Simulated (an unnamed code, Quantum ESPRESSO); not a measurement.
# hBN, 3×3 cell, one N replaced by O: simulated STM images, part 2 of 5

Aim: filled- and empty-state images of hBN, 3×3 cell, one N replaced by O in the Tersoff-Hamann picture.

Quantum ESPRESSO 7.5; plane-wave DFT, PBE, GBRV ultrasoft pseudopotentials; geometry and cross-check by the unnamed code with PAW datasets.

So far. Step 2 (Geometry from the unnamed code): The relaxation lowers the energy by 10 meV an atom.

**3. Self-consistent run**

Both faces are alike, so no dipole correction is needed.

Level of this step: plane-wave DFT, PBE, GBRV ultrasoft pseudopotentials (Quantum ESPRESSO 7.5).

scf.in reads:

```
&control
  prefix = 'scf'
  outdir = './out'
  pseudo_dir = './pseudo'
  calculation = 'scf'
  tprnfor = .true.
/
&system
  ibrav = 0
  nat = 18
  ntyp = 3
  ecutwfc = 40
  ecutrho = 200
  occupations = 'smearing'
  smearing = 'gaussian'
  degauss = 0.01
  nspin = 2
  starting_magnetization(1) = 0.17
/
&electrons
  conv_thr = 1e-07
  mixing_beta = 0.4
  electron_maxstep = 120
  mixing_mode = 'local-TF'
/
ATOMIC_SPECIES
  O   15.9990  o_pbe_v1.2.uspp.F.UPF
  N   14.0070  n_pbe_v1.2.uspp.F.UPF
  B   10.8100  b_pbe_v1.4.uspp.F.UPF
CELL_PARAMETERS angstrom
  7.53599999998872 0.00000000000000 0.00000000000000
  -3.76799999999436 6.52636744290976 0.00000000000000
  0.00000000000000 0.00000000000000 15.00000000000000
ATOMIC_POSITIONS crystal
  O   0.222222222222 0.111111111111 0.500000000000
  N   0.222596606152 0.443963513264 0.500000000000
  N   0.222596606152 0.778633092888 0.500000000000
  N   0.554700240445 0.110736727181 0.500000000000
  N   0.554700240445 0.443963513264 0.500000000000
  N   0.555555555556 0.777777777778 0.500000000000
  N   0.889369820069 0.110736727181 0.500000000000
  N   0.888888888889 0.444444444444 0.500000000000
  N   0.889369820069 0.778633092888 0.500000000000
  B   0.107461626521 0.225871706812 0.500000000000
  B   0.110876267893 0.555438133946 0.500000000000
  B   0.107461626521 0.881589919709 0.500000000000
  B   0.451743413624 0.225871706812 0.500000000000
  B   0.445202546538 0.557071759743 0.500000000000
  B   0.445202546538 0.888130786795 0.500000000000
  B   0.777895199387 0.222457065441 0.500000000000
  B   0.777895199387 0.555438133946 0.500000000000
  B   0.776261573590 0.888130786795 0.500000000000
K_POINTS automatic
  4 4 1 0 0 0
```

Launch:

```bash
OMP_NUM_THREADS=1 mpirun -n 4 pw.x -nk 1 -in scf.in > scf.out
```

The log of the run:

```text
Program PWSCF v.7.5 starts
[citation notice left out]

     Parallel version (MPI & OpenMP), running on       4 processor cores
     Number of MPI processes:                 4
     Threads/MPI process:                     1

     MPI processes distributed on     1 nodes
[...]
Current dimensions of program PWSCF are:
     Max number of different atomic species (ntypx) = 10
     Max number of k-points (npk) =  40000
     Max angular momentum in pseudopotentials (lmaxx) =  4
     Message from routine setup:
     using ibrav=0 with symmetry is DISCOURAGED, use correct ibrav instead

     R & G space division:  proc/nbgrp/npool/nimage =       4
     Subspace diagonalization in iterative solution of the eigenvalue problem:
     a serial algorithm will be used

     Parallelization info
     --------------------
     sticks:   dense  smooth     PW     G-vecs:    dense   smooth      PW
     Min         697     558    148                59423    42562    5990
     Max         698     559    149                59426    42571    5999
     Sum        2791    2233    595               237697   170263   23981

     Using Slab Decomposition

     bravais-lattice index     =            0
     lattice parameter (alat)  =      14.2410  a.u.
     unit-cell volume          =    4978.5202 (a.u.)^3
     number of atoms/cell      =           18
     number of atomic types    =            3
     number of electrons       =        73.00
     number of Kohn-Sham states=           44
     kinetic-energy cutoff     =      40.0000  Ry
     charge density cutoff     =     200.0000  Ry
     scf convergence threshold =      1.0E-07
     mixing beta               =       0.4000
     number of iterations used =            8  local-TF  mixing
     Exchange-correlation=  SLA  PW   PBX  PBC
                           (   1   4   3   4   0   0   0)

     celldm(1)=  14.240976  celldm(2)=   0.000000  celldm(3)=   0.000000
     celldm(4)=   0.000000  celldm(5)=   0.000000  celldm(6)=   0.000000

     crystal axes: (cart. coord. in units of alat)
               a(1) = (   1.000000   0.000000   0.000000 )
               a(2) = (  -0.500000   0.866025   0.000000 )
               a(3) = (   0.000000   0.000000   1.990446 )

     reciprocal axes: (cart. coord. in units 2 pi/alat)
               b(1) = (  1.000000  0.577350 -0.000000 )
               b(2) = (  0.000000  1.154701  0.000000 )
               b(3) = (  0.000000 -0.000000  0.502400 )

     PseudoPot. # 1 for O  read from file:
     ./pseudo/o_pbe_v1.2.uspp.F.UPF
     Pseudo is Ultrasoft + core correction, Zval =  6.0
     Generated by new atomic code, or converted to UPF format
     Using radial grid of  737 points,  5 beta functions with:
                l(1) =   0
                l(2) =   0
                l(3) =   1
                l(4) =   1
                l(5) =   2
     Q(r) pseudized with  8 coefficients,  rinner =    0.900   0.900   0.900
                                                       0.900   0.900

     PseudoPot. # 2 for N  read from file:
     ./pseudo/n_pbe_v1.2.uspp.F.UPF
     Pseudo is Ultrasoft + core correction, Zval =  5.0
     Generated by new atomic code, or converted to UPF format
     Using radial grid of  729 points,  4 beta functions with:
                l(1) =   0
                l(2) =   0
                l(3) =   1
                l(4) =   1
     Q(r) pseudized with  8 coefficients,  rinner =    0.900   0.900   0.900

     PseudoPot. # 3 for B  read from file:
     ./pseudo/b_pbe_v1.4.uspp.F.UPF
     Pseudo is Ultrasoft + core correction, Zval =  3.0
     Generated by new atomic code, or converted to UPF format
     Using radial grid of  781 points,  4 beta functions with:
                l(1) =   0
                l(2) =   0
                l(3) =   1
                l(4) =   1
     Q(r) pseudized with  8 coefficients,  rinner =    1.100   1.100   1.100

     atomic species   valence    mass     pseudopotential
     O                 6.00    15.99900     O ( 1.00)
     N                 5.00    14.00700     N ( 1.00)
     B                 3.00    10.81000     B ( 1.00)

     Starting magnetic structure
     atomic species   magnetization
     O               0.170
     N               0.000
     B               0.000

     12 Sym. Ops. (no inversion) found ( 8 have fractional translation)

   Cartesian axes

     site n.     atom                  positions (alat units)
         1        O      tau(   1) = (   0.1666667   0.0962250   0.9952229  )
         2        N      tau(   2) = (   0.0006148   0.3844837   0.9952229  )
         3        N      tau(   3) = (  -0.1667199   0.6743160   0.9952229  )
         4        N      tau(   4) = (   0.4993319   0.0959008   0.9952229  )
         5        N      tau(   5) = (   0.3327185   0.3844837   0.9952229  )
         6        N      tau(   6) = (   0.1666667   0.6735753   0.9952229  )
         7        N      tau(   7) = (   0.8340015   0.0959008   0.9952229  )
         8        N      tau(   8) = (   0.6666667   0.3849002   0.9952229  )
         9        N      tau(   9) = (   0.5000533   0.6743160   0.9952229  )
        10        B      tau(  10) = (  -0.0054742   0.1956106   0.9952229  )
        11        B      tau(  11) = (  -0.1668428   0.4810235   0.9952229  )
        12        B      tau(  12) = (  -0.3333333   0.7634793   0.9952229  )
        13        B      tau(  13) = (   0.3388076   0.1956106   0.9952229  )
        14        B      tau(  14) = (   0.1666667   0.4824383   0.9952229  )
        15        B      tau(  15) = (   0.0011372   0.7691438   0.9952229  )
        16        B      tau(  16) = (   0.6666667   0.1926535   0.9952229  )
        17        B      tau(  17) = (   0.5001761   0.4810235   0.9952229  )
        18        B      tau(  18) = (   0.3321962   0.7691438   0.9952229  )

     number of k points=     4  Gaussian smearing, width (Ry)=  0.0100
                       cart. coord. in units 2pi/alat
        k(    1) = (   0.0000000   0.0000000   0.0000000), wk =   0.0625000
        k(    2) = (   0.0000000   0.2886751   0.0000000), wk =   0.3750000
        k(    3) = (   0.0000000  -0.5773503   0.0000000), wk =   0.1875000
        k(    4) = (   0.2500000   0.4330127   0.0000000), wk =   0.3750000

     Dense  grid:   237697 G-vectors     FFT dimensions: (  72,  72, 128)

     Smooth grid:   170263 G-vectors     FFT dimensions: (  60,  60, 120)

     Generating pointlists ...
[...]
negative rho (up, down):  4.382E-05 5.278E-04

[...]
total energy              =    -252.39325099 Ry
     estimated scf accuracy    <       0.00000721 Ry

     total magnetization       =     0.99 Bohr mag/cell
     absolute magnetization    =     1.27 Bohr mag/cell

     iteration # 14     ecut=    40.00 Ry     beta= 0.40
[...]
negative rho (up, down):  4.239E-05 6.372E-04

[...]
total energy              =    -252.39325931 Ry
     estimated scf accuracy    <       0.00000199 Ry

     total magnetization       =     0.99 Bohr mag/cell
     absolute magnetization    =     1.28 Bohr mag/cell

     iteration # 15     ecut=    40.00 Ry     beta= 0.40
[...]
negative rho (up, down):  3.094E-05 6.628E-04

[...]
total energy              =    -252.39326382 Ry
     estimated scf accuracy    <       0.00000018 Ry

     total magnetization       =     0.99 Bohr mag/cell
     absolute magnetization    =     1.28 Bohr mag/cell

     iteration # 16     ecut=    40.00 Ry     beta= 0.40
[...]
negative rho (up, down):  2.568E-05 6.810E-04

     Magnetic moment per site  (integrated on atomic sphere of radius R)
     atom   1 (R=0.082)  charge=  4.1442  magn=  0.0164
     atom   2 (R=0.078)  charge=  2.7787  magn= -0.0139
     atom   3 (R=0.078)  charge=  2.7787  magn= -0.0139
     atom   4 (R=0.078)  charge=  2.7787  magn= -0.0139
     atom   5 (R=0.078)  charge=  2.7787  magn= -0.0139
     atom   6 (R=0.078)  charge=  2.7813  magn= -0.0191
     atom   7 (R=0.078)  charge=  2.7787  magn= -0.0139
     atom   8 (R=0.078)  charge=  2.7766  magn= -0.0057
     atom   9 (R=0.078)  charge=  2.7787  magn= -0.0139
     atom  10 (R=0.078)  charge=  0.8226  magn=  0.0390
     atom  11 (R=0.078)  charge=  0.8363  magn=  0.0165
     atom  12 (R=0.078)  charge=  0.8226  magn=  0.0390
     atom  13 (R=0.078)  charge=  0.8226  magn=  0.0390
     atom  14 (R=0.078)  charge=  0.8481  magn=  0.0382
     atom  15 (R=0.078)  charge=  0.8481  magn=  0.0382
     atom  16 (R=0.078)  charge=  0.8363  magn=  0.0165
     atom  17 (R=0.078)  charge=  0.8363  magn=  0.0165
     atom  18 (R=0.078)  charge=  0.8481  magn=  0.0382

[...]
End of self-consistent calculation

 ------ SPIN UP ------------

          k = 0.0000 0.0000 0.0000 ( 21267 PWs)   bands (ev):

   -25.1049 -20.9496 -19.5106 -19.5106 -19.3986 -19.3986 -19.2134 -17.9854
   -17.7611 -12.5987 -12.5987 -11.3873 -11.3873 -10.8643 -10.6730 -10.6730
   -10.6564 -10.5906 -10.5906  -9.5486  -8.0397  -8.0397  -7.8713  -7.6084
    -7.2883  -7.2883  -7.1743  -6.4388  -6.4388  -6.2176  -6.2176  -6.1165
    -5.3347  -5.3347  -4.1830  -3.6828   0.7534   0.7534   0.8437   1.7299
     2.0669   2.1363   3.2229   3.2233

          k = 0.0000 0.2887 0.0000 ( 21273 PWs)   bands (ev):

   -25.1035 -20.8829 -20.0143 -19.7756 -19.3380 -18.9696 -18.6550 -18.0799
   -17.9487 -12.8856 -12.7592 -11.9004 -11.5137 -11.5093 -10.6234 -10.5905
    -9.9143  -9.8824  -9.4579  -9.1333  -8.3616  -8.2559  -8.0086  -7.9318
    -7.5327  -7.4638  -7.0735  -6.8676  -6.7880  -6.1005  -5.8713  -5.6221
    -5.5635  -5.2261  -4.3574  -4.0177   0.8713   0.9988   1.0753   1.4118
     2.0040   2.1980   2.3504   2.4413

          k = 0.0000-0.5774 0.0000 ( 21298 PWs)   bands (ev):

   -25.1021 -20.7635 -20.3409 -19.8840 -19.2537 -18.4321 -18.4013 -18.2832
   -18.2296 -13.2110 -12.8661 -12.0908 -11.8543 -11.6994 -10.1367  -9.9761
    -9.4193  -9.3430  -9.0563  -9.0303  -9.0058  -8.1773  -8.1174  -8.0683
    -7.7292  -7.3655  -7.2877  -7.0721  -6.9386  -6.4111  -5.9620  -5.8609
    -4.8449  -4.7627  -4.7270  -4.5312   0.7267   1.2743   1.4901   1.6228
     1.6285   1.7639   1.8593   2.5785

          k = 0.2500 0.4330 0.0000 ( 21260 PWs)   bands (ev):

   -25.1021 -20.7480 -20.3839 -19.8720 -19.0937 -18.7827 -18.3612 -18.2586
   -18.0800 -13.1265 -13.0631 -12.2962 -11.6073 -11.1866 -10.7612  -9.9350
    -9.7519  -9.3468  -8.9350  -8.7403  -8.4581  -8.3318  -8.2247  -8.1103
    -8.0775  -7.6600  -7.0385  -6.7999  -6.6321  -6.6118  -6.0084  -5.8592
    -5.3067  -4.7649  -4.5914  -4.3089   0.8286   0.9019   1.2132   1.5107
     1.7615   2.3058   2.3920   2.6370

 ------ SPIN DOWN ----------

          k = 0.0000 0.0000 0.0000 ( 21267 PWs)   bands (ev):

   -25.0575 -20.9216 -19.4874 -19.4874 -19.3872 -19.3872 -19.1973 -17.9874
   -17.7722 -12.5491 -12.5491 -11.3310 -11.3310 -10.8025 -10.5975 -10.5975
   -10.5959 -10.5416 -10.5416  -9.3833  -8.0141  -8.0141  -7.7586  -7.5866
    -7.2738  -7.2738  -7.1646  -6.3054  -6.3054  -6.1285  -6.1285  -6.0173
    -5.3280  -5.3280  -4.1572  -3.7085   1.0364   1.2371   1.2371   2.0116
     2.3997   2.4180   3.4514   3.4519

          k = 0.0000 0.2887 0.0000 ( 21273 PWs)   bands (ev):

   -25.0561 -20.8549 -19.9920 -19.7534 -19.3196 -18.9598 -18.6499 -18.0802
   -17.9562 -12.8249 -12.7017 -11.8358 -11.4545 -11.4477 -10.5597 -10.5402
    -9.8638  -9.8283  -9.2919  -9.0926  -8.3279  -8.2258  -7.9109  -7.8878
    -7.5103  -7.4441  -6.9617  -6.8545  -6.6633  -5.9873  -5.8573  -5.5551
    -5.5337  -5.1598  -4.3180  -4.0132   1.2678   1.3424   1.4434   1.7927
     2.2715   2.4902   2.6121   2.7492

[...]
the Fermi energy is     0.8798 ev

!    total energy              =    -252.39326568 Ry
     estimated scf accuracy    <       0.00000006 Ry
     smearing contrib. (-TS)   =      -0.00414333 Ry
     internal energy E=F+TS    =    -252.38912234 Ry

     The total energy is F=E-TS. E is the sum of the following terms:
     one-electron contribution =   -1439.62442663 Ry
     hartree contribution      =     735.15812359 Ry
     xc contribution           =     -77.99270123 Ry
     ewald contribution        =     530.06988193 Ry

     total magnetization       =     0.99 Bohr mag/cell
     absolute magnetization    =     1.28 Bohr mag/cell

     convergence has been achieved in  16 iterations

     negative rho (up, down):  2.568E-05 6.810E-04

     Forces acting on atoms (cartesian axes, Ry/au):

     atom    1 type  1   force =     0.00000000   -0.00000000    0.00000000
     atom    2 type  2   force =     0.00023653   -0.00020982    0.00000000
     atom    3 type  2   force =    -0.00006344    0.00030975    0.00000000
     atom    4 type  2   force =    -0.00029997   -0.00009993    0.00000000
     atom    5 type  2   force =    -0.00023653   -0.00020982   -0.00000000
     atom    6 type  2   force =     0.00000000    0.00000000    0.00000000
     atom    7 type  2   force =     0.00029997   -0.00009993    0.00000000
     atom    8 type  2   force =     0.00000000    0.00000000    0.00000000
     atom    9 type  2   force =     0.00006344    0.00030975    0.00000000
     atom   10 type  3   force =    -0.00036944    0.00021329    0.00000000
     atom   11 type  3   force =    -0.00021070   -0.00012165    0.00000000
     atom   12 type  3   force =     0.00000000   -0.00042659    0.00000000
     atom   13 type  3   force =     0.00036944    0.00021329   -0.00000000
     atom   14 type  3   force =     0.00000000    0.00003374   -0.00000000
     atom   15 type  3   force =     0.00002922   -0.00001687   -0.00000000
     atom   16 type  3   force =     0.00000000    0.00024330    0.00000000
     atom   17 type  3   force =     0.00021070   -0.00012165    0.00000000
     atom   18 type  3   force =    -0.00002922   -0.00001687   -0.00000000

     Total force =     0.001152     Total SCF correction =     0.000258
     SCF correction compared to forces is large: reduce conv_thr to get better values

[...]
=------------------------------------------------------------------------------=
   JOB DONE.
=------------------------------------------------------------------------------=
```

This step gave:

* free energy: -3433.9853 eV
* energy at zero smearing: -3433.9571 eV
* Fermi energy: 0.8798 eV
* magnetization: 0.99 μB
* absolute magnetization: 1.28 μB

**4. Electrostatic potential**

The electrostatic potential (plot_num = 11) is written and averaged over planes.

pot.in reads:

```
&inputpp
  prefix = 'scf'
  outdir = './out'
  filplot = 'pot.dat'
  plot_num = 11
/
```

Launch:

```bash
OMP_NUM_THREADS=1 mpirun -n 4 pp.x -in pot.in > pot.out
```

The log of the run:

```text
[banner, memory and clock lines left out]
Program POST-PROC v.7.5 starts

          URL

     ./out/scf.save/

     IMPORTANT: XC functional enforced from input :
     Exchange-correlation= PBE
                           (   1   4   3   4   0   0   0)
     Any further DFT definition will be discarded
     Please, verify this is what you really want

     negative rho (up, down):  2.568E-05 6.810E-04

     Calling punch_plot, plot_num =  11
     Writing data to file  pot.dat
     Message from routine chdens:
     namelist plot not found or invalid, exiting
```

Numbers from this step:

```
work function of the upper face                                       : 1.516 eV
slope of the potential above                                          : 0.005125 eV/Å
upper vacuum line continued to the top atoms, over the Fermi level    : 1.489 eV
work function of the lower face                                       : 1.516 eV
slope of the potential below                                          : -0.004485 eV/Å
lower vacuum line continued to the bottom atoms, over the Fermi level : 1.492 eV
```

Electrostatic potential energy of an electron; zero at the Fermi level. Table of potential energy, planar mean by z:

z (Å), potential energy, planar mean (eV) and a bar from the least value:
```
      0.0        1.5 ##############################
      0.5        1.5 ##############################
      1.0        1.5 ##############################
      1.5        1.5 ##############################
      2.0        1.5 ##############################
      2.5        1.5 ##############################
      3.0        1.5 ##############################
      3.5        1.5 ##############################
      4.0        1.5 ##############################
      4.5        1.5 ##############################
      5.0        1.5 ##############################
      5.5        1.4 ##############################
      6.0        1.0 ##############################
      6.5       -0.9 ############################
      7.0      -10.9 ##################
      7.5      -30.2 
      8.0      -10.9 ##################
      8.5       -0.9 ############################
      9.0        1.0 ##############################
      9.5        1.4 ##############################
     10.0        1.5 ##############################
     10.5        1.5 ##############################
     11.0        1.5 ##############################
     11.5        1.5 ##############################
     12.0        1.5 ##############################
     12.5        1.5 ##############################
     13.0        1.5 ##############################
     13.5        1.5 ##############################
     14.0        1.5 ##############################
     14.5        1.5 ##############################
```

A straight line through the vacuum has a slope of 5 meV/Å; the tail of the density may enter that fit.

(Part 2 of 5 ends here.)

[Logs are printed without paths, hosts, clocks, repeated set-up lines and the standing remarks that a program may print on its own settings, such as how far it seeks lower states.]

[Hosts, paths, dates, database ids (printed as entryN), source tags and the programs' standing remarks are cut or masked in the printed files.]

[Maps of the electrostatic potential energy from the unnamed code leave out the sawtooth potential of an applied field or a dipole correction, so their vacuum need not be flat; planar profiles and work functions include it.]
